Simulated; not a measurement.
Records of electronic-structure calculations.

### Sc in Au(111), 2x2: scattering by a point defect

The cell holds 44 atoms: 43 Au and 1 Sc. Cell: a = 5.768 Å, b = 5.768 Å, c = 25.954 Å, α = 86.8°, β = 93.2°, γ = 120.0°. It derives from Au. Regions: lead, 24 atoms (24 Au); scattering region, 20 atoms (19 Au and 1 Sc). The structure is stacked along c, and the current runs across the ab planes.

- method: plane-wave DFT, PBE, PAW files; relaxation with the lead's layers held; PAW set soft_1 (and 2 further levels or steps)
- program: unnamed code
- settings of one run: cutoff 420 eV, 5×5×1 k-mesh, Fermi-Dirac occupations, smearing width 0.1 eV, face Au(111), defect Sc, site substitutional, lateral cell 2x2, PAW set soft 1
- cost: 4 runs, 15 min in all on 4 threads of Arm Neoverse V2, shared host (the runs of this entry)
- notes: Spin-orbit coupling is left out, which matters for Au.
- share of channels that pass, rigid: 0.697
- area resistance, rigid: 0.508 fΩ m²
- resistivity per at.% from the area resistance, times 3/4, rigid: 6.48 µΩ cm
- share of channels that pass, relaxed: 0.709
- area resistance, relaxed: 0.476 fΩ m²
- resistivity per at.% from the area resistance, times 3/4, relaxed: 6.06 µΩ cm

The plane of defects adds 0.48 fΩ m². Scaled to one atomic per cent that is 8.1 µΩ cm as it stands and 6.1 with the factor 3/4 for isotropic scattering on a spherical Fermi surface; with the reflection in place of the resistance taken as linear in the density it would be 4.3. These are rough estimates of the dilute value, not bounds. One Sc in each 2x2 cell reflects 29 % of the lead's channels.

[Hosts, paths, dates, database ids (printed as entryN), source tags and the programs' standing remarks are cut or masked in the printed files.]
